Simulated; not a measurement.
# PtSe2/PtSe2 (1T bilayer): band gap by G0W0 on PBE

How far does one-shot GW move the PBE gap of PtSe2/PtSe2 (1T bilayer)?

Method: PBE, then G0W0 on it, plane waves, PAW.

This is a report of a sequence of runs, with most program output left out.

In doubt: masses and optical values from hybrid runs of this build are listed as unsure (in some of the runs), which bears on the screening that GW takes from such a start.

## (1) Set-up

The cell holds 6 atoms: 2 Pt and 4 Se. Cell: a = 3.710 Å, b = 3.710 Å, c = 39.600 Å, α = 90.0°, β = 90.0°, γ = 120.0°. Regions: layer 1 (PtSe2), 3 atoms (1 Pt and 2 Se); layer 2 (PtSe2), 3 atoms (1 Pt and 2 Se). Vacuum lies along c.

The structure was relaxed with PBE-D3(BJ). The runs that relaxed it are not among those shown. Spin-orbit coupling is left out unless a step names it. The default PAW set here is soft_2. Its files were made with PBE. The Coulomb interaction is cut off across the vacuum.

## (2) The PBE band structure

Levels along a band path and on the mesh show where this functional puts the band edges.

This step: DFT, PBE, plane waves, PAW.

input.yaml

```yaml
crystal:
  lattice:
    - [3.7095733006, 0.0, 0.0]
    - [-1.8547866503, 3.2125847155, 0.0]
    - [0.0, 0.0, 39.6]
  atoms:
    - { symbol: Pt, position: [0.0, 0.0, 0.429850082] }
    - { symbol: Se, position: [0.3333333333, 0.6666666667, 0.4631258126] }
    - { symbol: Se, position: [0.6666666667, 0.3333333333, 0.3963541962] }
    - { symbol: Pt, position: [0.3333333333, 0.6666666667, 0.570149918] }
    - { symbol: Se, position: [0.6666666667, 0.3333333333, 0.6036458038] }
    - { symbol: Se, position: [0.0, 0.0, 0.5368741874] }
  periodic: [true, true, false]
kpoints:
  mp_grid: { grid: [6, 6, 1] }
  band_path:
    path:
      - [0, 0, 0]
      - [0.5, 0, 0]
      - [0.3333333333333, 0.3333333333333, 0]
      - [0, 0, 0]
    npoints: 10
hamiltonian:
  xc: pbe
scf:
  occupations: { method: fermi_dirac, width: 0.02 }
  n_extra_bands: 6
output:
  eigenvalues: true
  write_density: true
  write_potential: true
  elf: true
  volumetric_format: npy
```

Command:

```bash
$ dft run input.yaml --threads 8 --pin off --max-ram 17510MiB --backend cpu --events-out ev --progress --plain --runs-dir out
```

The job ended after 3.8 s (8 threads of Arm Neoverse V2, shared host; peak memory 1.4 GiB; 29 s of CPU time).

This step gave:

```yaml
filled_bands: 50
gap: 0.6602 eV
valence_top_at: k = (0.067, 0.067, 0.000)
conduction_bottom_at: k = (0.250, 0.000, 0.000)
least_direct_gap: 1.104 eV
cell_height: 39.6 Å
thickness_between_outer_atoms: 8.209 Å
ionisation_potential_top_face: 5.137 eV
electron_affinity_top_face: 4.477 eV
```

Over mesh and path the gap is 0.660 eV, from k = (0.067, 0.067, 0.000) to k = (0.250, 0.000, 0.000). The least direct gap found is 1.104 eV, at k = (0.200, 0.000, 0.000). On the 6×6×1 mesh alone the same run gives 0.954 eV, so that mesh misses an edge of PBE: 0.954 − 0.660 = +0.294 eV. The program's warnings for this run: xc potential rough in thin density.

Electronic bands along the path, in eV, zero at the top of the highest nominally filled band:

| point | band 47 | band 48 | band 49 | band 50 | band 51 | band 52 | band 53 | band 54 |
| --- | --- | --- | --- | --- | --- | --- | --- | --- |
| Γ | -0.63 | -0.49 | -0.49 | -0.36 | 2.34 | 2.34 | 2.47 | 2.47 |
| halfway | -0.99 | -0.97 | -0.82 | -0.59 | 0.66 | 1.37 | 1.87 | 2.13 |
| M | -2.45 | -2.27 | -2.23 | -1.77 | 1.60 | 1.96 | 2.16 | 2.33 |
| halfway | -1.92 | -1.63 | -1.57 | -1.45 | 1.12 | 1.33 | 1.77 | 1.90 |
| K | -1.58 | -1.48 | -1.48 | -1.48 | 0.86 | 1.22 | 1.22 | 1.59 |
| halfway | -1.41 | -1.10 | -0.71 | -0.49 | 0.97 | 1.14 | 1.37 | 1.79 |
| Γ | -0.63 | -0.49 | -0.49 | -0.36 | 2.34 | 2.34 | 2.47 | 2.47 |

Valence density in the ca plane at fractional y = 0.000, with atoms of Pt and Se within 0.2 Å of it. It is the smooth field of the valence electrons, not physical close to the nuclei.

Ten steps, logarithmic in the rise over the least value, from '0' (0 e/Å³) to '9' (31 e/Å³), each cell a mean:
```
00000000000000000000024676420000024886210000
00000000000000000000013455310000012443210000
00000000000000000000111222111000001121111111
00000000000000000001111111111100000011111111
00000000000000000001111101111100000001122222
00000000000000000001111111111100000001122221
00000000000000000000111111111000000111111111
00000000000000000000012343210000012232111000
00000000000000000000014666410000013674210000
00000000000000000000025777520000025997210000
```
Columns run along c (16.0 Å, from fractional 0.21 to 0.62 of the cell), rows up along a (3.7 Å). Atoms in or near the plane, at fractional coordinates: Pt at (0.43, 0.00), Se at (0.54, 0.00).

ELF in the ca plane at fractional y = 0.000, with atoms of Pt and Se within 0.2 Å of it. It is the smooth field of the valence electrons, not physical close to the nuclei.

Values, 6 rows by 16 columns, each cell a mean:
```
0.00 0.00 0.00 0.00 0.00 0.00 0.04 0.22 0.56 0.50 0.18 0.27 0.78 0.56 0.31 0.06
0.00 0.00 0.00 0.00 0.00 0.04 0.25 0.42 0.33 0.34 0.39 0.13 0.60 0.61 0.27 0.35
0.00 0.00 0.00 0.00 0.01 0.14 0.55 0.63 0.31 0.37 0.63 0.25 0.11 0.26 0.30 0.61
0.00 0.00 0.00 0.00 0.01 0.11 0.49 0.60 0.31 0.37 0.59 0.20 0.22 0.34 0.28 0.56
0.00 0.00 0.00 0.00 0.00 0.02 0.14 0.32 0.38 0.36 0.29 0.16 0.72 0.68 0.28 0.24
0.00 0.00 0.00 0.00 0.00 0.00 0.03 0.23 0.62 0.57 0.17 0.31 0.75 0.45 0.31 0.04
```
Columns run along c (16.0 Å, from fractional 0.21 to 0.62 of the cell), rows up along a (3.7 Å). Atoms in or near the plane, at fractional coordinates: Pt at (0.43, 0.00), Se at (0.54, 0.00).

## (3) The quasiparticle correction

G0W0 replaces the xc potential by a self-energy built once from the orbitals of the start. Levels are corrected in the window of bands that the input names, at points of the mesh.

This step: G0W0 on PBE, plane waves, PAW.

input.yaml, the sections that differ from step 2:

```yaml
kpoints:
  mp_grid: { grid: [6, 6, 1] }
scf:
  occupations: { method: fixed }
  convergence: { dr2_threshold: 1.0e-10 }
gw:
  n_empty_bands: 696
  ecut_chi: 75.0
  qp_bands: [v2, c2]
  qp_kpoints: band_edges
  screening: { model: contour_deformation }
# crystal, hamiltonian: as in step 2
# output: removed
```

Elapsed: 5.7 min, on 8 threads; peak memory 11 GiB.

This step gave:

| Quantity | Value |
| --- | --- |
| bands summed | 746 |
| plane waves in the screening matrix | 745 |
| q-points in the mesh | 36 |
| G0W0 gap over the corrected points | 1.510 eV |
| k of the valence top | 0, 0.1667, 0 |
| k of the conduction bottom | 0.3333, 0.3333, 0 |
| starting gap on the mesh | 0.9544 eV |
| Z at the valence top | 0.7179 |
| Z at the conduction bottom | 0.7215 |
| least direct G0W0 gap over the corrected points | 1.715 eV |

Over 6 of 7 irreducible mesh points the G0W0 gap is 1.510 eV, from k = (0.000, 0.167, 0.000) to k = (0.333, 0.333, 0.000). The PBE gap of this run on the mesh is 0.954 eV. The two states that bound the G0W0 gap lie that far apart at the start, so the correction of the gap is 1.510 − 0.954 = +0.556 eV.

Labels follow the order of the start: v1 is the top filled band, c1 the lowest empty one; levels that stay degenerate share a row, the window can cut a multiplet, doubted levels are not marked in this list, bands outside the window were not corrected, and the list may be a part of the corrected levels. The levels before and after the correction (eV, zero at the valence-band top of each column):

|  | conduction bottom | valence top |
| --- | --- | --- |
| Kohn-Sham | 0.95 | 0.00 |
| G0W0 | 1.51 | 0.00 |

|  | level | occupation | energy (eV) |
| --- | --- | --- | --- |
| Kohn-Sham | (0 0.167 0) v2 | 2 | -0.449 |
| Kohn-Sham | (0 0.167 0) v1 | 2 | 0.000 |
| Kohn-Sham | (0 0.167 0) c1 | 0 | 1.141 |
| Kohn-Sham | (0 0.167 0) c2 | 0 | 1.438 |
| Kohn-Sham | (0.333 0.333 0) v2-v1 | 2 | -1.383 |
| Kohn-Sham | (0.333 0.333 0) c1 | 0 | 0.954 |
| Kohn-Sham | (0.333 0.333 0) c2 | 0 | 1.316 |
| G0W0 | (0 0.167 0) v2 | 2 | -0.494 |
| G0W0 | (0 0.167 0) v1 | 2 | 0.000 |
| G0W0 | (0 0.167 0) c1 | 0 | 1.715 |
| G0W0 | (0 0.167 0) c2 | 0 | 2.029 |
| G0W0 | (0.333 0.333 0) v2-v1 | 2 | -1.431 |
| G0W0 | (0.333 0.333 0) c1 | 0 | 1.510 |
| G0W0 | (0.333 0.333 0) c2 | 0 | 1.935 |

The parts of the quasiparticle energy for the two states that bound the G0W0 gap, in eV on the run's own scale (QP = start + Σx + Σc − Vxc, with Σc at the quasiparticle energy):

| edge | k | band | start | Σx | Σc | Vxc | Z | QP |
| --- | --- | --- | --- | --- | --- | --- | --- | --- |
| valence top | (0.000, 0.167, 0.000) | 50 | −5.234 | −19.172 | 1.422 | −17.556 | 0.718 | −5.428 |
| conduction bottom | (0.333, 0.333, 0.000) | 51 | −4.279 | −15.349 | −2.814 | −18.525 | 0.722 | −3.917 |

## (4) Spin-orbit coupling in PBE

This run has two-component orbitals with spin-orbit coupling.

This step: DFT, PBE with spin-orbit coupling, plane waves, PAW.

input.yaml, the sections that differ from step 3:

```yaml
kpoints:
  mp_grid: { grid: [6, 6, 1] }
  band_path:
    path:
      - [0.0, 0.0, 0.0]
      - [0.5, 0.0, 0.0]
      - [0.3333333333, 0.3333333333, 0.0]
      - [0.0666666667, 0.0666666667, 0.0]
      - [0.25, 0.0, 0.0]
      - [0.2, 0.0, 0.0]
    npoints: 1
scf:
  occupations: { method: fermi_dirac, width: 0.02 }
  n_extra_bands: 12
magnetization:
  noncollinear: true
  spin_orbit: true
output:
  eigenvalues: true
# crystal, hamiltonian: as in step 3
# gw: removed
```

Elapsed: 26 s, on 8 threads; peak memory 4 GiB.

This step gave:

```
gap                             : 0.6424 eV
valence top at                  : k = (0.067, 0.067, 0.000)
conduction bottom at            : k = (0.250, 0.000, 0.000)
least direct gap                : 1.035 eV
cell height                     : 39.6 Å
thickness between outer atoms   : 8.209 Å
ionisation potential (top face) : 5.091 eV
electron affinity (top face)    : 4.448 eV
```

Over mesh and listed points the gap is 0.642 eV, from k = (0.067, 0.067, 0.000) to k = (0.250, 0.000, 0.000). The least direct gap found is 1.035 eV, at k = (0.200, 0.000, 0.000). On the 6×6×1 mesh alone the same run gives 0.912 eV, so that mesh misses an edge of PBE+SOC: 0.912 − 0.642 = +0.270 eV. PBE+SOC against PBE: 0.642 − 0.660 = −0.018 eV, with the same mesh, set of files (read in its fully relativistic form for the spin-orbit run) and cutoff, and both edges at the same k points. The spin-orbit run sees mesh and listed points alone, so its gap is an upper bound: the coupling can move an edge off these points, and the change over the zone, its sign included where it is small, is not known.

## (5) The runs together

Each gap is the least one over the points named; times are wall times on shared hosts, not benchmarks. A G0W0 time includes the run's own self-consistent start. Runs with listed points see these and the mesh alone, so an edge that moves elsewhere is missed. Rows marked * are further runs, not shown as steps, whose inputs differ from the G0W0 step on the same start in the columns given; solver thresholds can differ too.

| level | mesh | files, cutoff | bands summed, screening | points | gap (eV) | valence top | conduction bottom | least direct gap (eV) | time |
| --- | --- | --- | --- | --- | --- | --- | --- | --- | --- |
| PBE | 6×6×1 | soft_2 PAW, 420 eV | - | mesh and path | 0.660 | (0.067, 0.067, 0.000) | (0.250, 0.000, 0.000) | 1.104 | 3.8 s |
| PBE+SOC | 6×6×1 | soft_2 PAW, 420 eV | - | mesh and listed points | 0.642 | (0.067, 0.067, 0.000) | (0.250, 0.000, 0.000) | 1.035 | 26 s |
| G0W0@PBE* | 6×6×1 | soft_2 PAW, 420 eV | 331, 41 eV | 6 of 7 irreducible mesh points | 1.435 | (0.000, 0.167, 0.000) | (0.333, 0.333, 0.000) | 1.647 | 70 s |
| G0W0@PBE | 6×6×1 | soft_2 PAW, 420 eV | 746, 75 eV | 6 of 7 irreducible mesh points | 1.510 | (0.000, 0.167, 0.000) | (0.333, 0.333, 0.000) | 1.715 | 5.7 min |

## (6) What came out

* PBE gap over mesh and path: 0.660 eV, from k = (0.067, 0.067, 0.000) to k = (0.250, 0.000, 0.000)
* G0W0@PBE gap over 6 of 7 irreducible mesh points: 1.510 eV, from k = (0.000, 0.167, 0.000) to k = (0.333, 0.333, 0.000)
* PBE+SOC gap over mesh and listed points: 0.642 eV
* GW settings: 6×6×1 mesh, 696 empty bands, screening to 75 eV
* known limits: finite bands, screening cutoff and k mesh; no spin-orbit coupling in G0W0; no spin polarisation

**Reading.** Over 6 of 7 irreducible mesh points the G0W0 gap is 1.510 eV, from k = (0.000, 0.167, 0.000) to k = (0.333, 0.333, 0.000). The PBE gap of this run on the mesh is 0.954 eV. The two states that bound the G0W0 gap lie that far apart at the start, so the correction of the gap is 1.510 − 0.954 = +0.556 eV. The valence state moves by −5.428 − (−5.234) = −0.194 eV and the conduction state by −3.917 − (−4.279) = +0.362 eV, on the run's own scale; with 331 bands the edge states move by +0.123 and +0.604 eV, so the split between the edges depends on the bands and cutoff. Over mesh and path, PBE puts the valence top at k = (0.067, 0.067, 0.000) and conduction bottom at k = (0.250, 0.000, 0.000), where no G0W0 correction was computed. The G0W0 gap over the whole zone is therefore not known from this run; at its settings it can only be equal to or under the 1.510 eV found, and no correction is carried over from another point. For the start itself the gap is 0.660 eV over mesh and path and 0.954 eV on the mesh of the G0W0 run. From 331 bands and 41 eV to 746 bands and 75 eV the gap moves by 1.510 − 1.435 = +0.075 eV; bands and screening cutoff rise together, so their parts are not told apart. Two runs can't test a law of convergence, so the limit is not known. G0W0 on other starts in this series, not shown as steps and not all at these settings: 1.819 eV on HSE06 (6×6×1, soft_2 PAW, 373 bands, 45 eV). PBE+SOC against PBE: 0.642 − 0.660 = −0.018 eV, with the same mesh, set of files (read in its fully relativistic form for the spin-orbit run) and cutoff, and both edges at the same k points. The spin-orbit run sees mesh and listed points alone, so its gap is an upper bound: the coupling can move an edge off these points, and the change over the zone, its sign included where it is small, is not known. What spin-orbit coupling does to the G0W0 levels was not computed, so no sum with the G0W0 gap is formed. The G0W0 runs are scalar-relativistic. The runs have no spin polarisation, and the cell holds Pt; whether a magnetic state lies lower is not shown here. Where d states form a band edge, one-shot GW is known to depend on its start; the orbital character of the edges was not analysed here. No pair of G0W0 runs that differ in the mesh alone is shown (6×6×1 is a supercell whose nearest images lie 22 Å apart), so the error from the mesh is not known here. G0W0 is shown with one set of atomic data (soft_2 PAW), so the error from the files is not known here.

[Paths, hosts, dates, memory and timing lines, banners, echoed tables and standing remarks are left out of the program output.]

[Logs are printed without paths, hosts, clocks, repeated set-up lines and the standing remarks that a program may print on its own settings, such as how far it seeks lower states.]

[Runs of the session that timed out or met a known fault of the program may be left out.]

[Cells called generated may have been cut or substituted from an entry of the Crystallography Open Database or the Materials Project.]

[Hosts, paths, dates, database ids (printed as entryN), source tags and the programs' standing remarks are cut or masked in the printed files.]
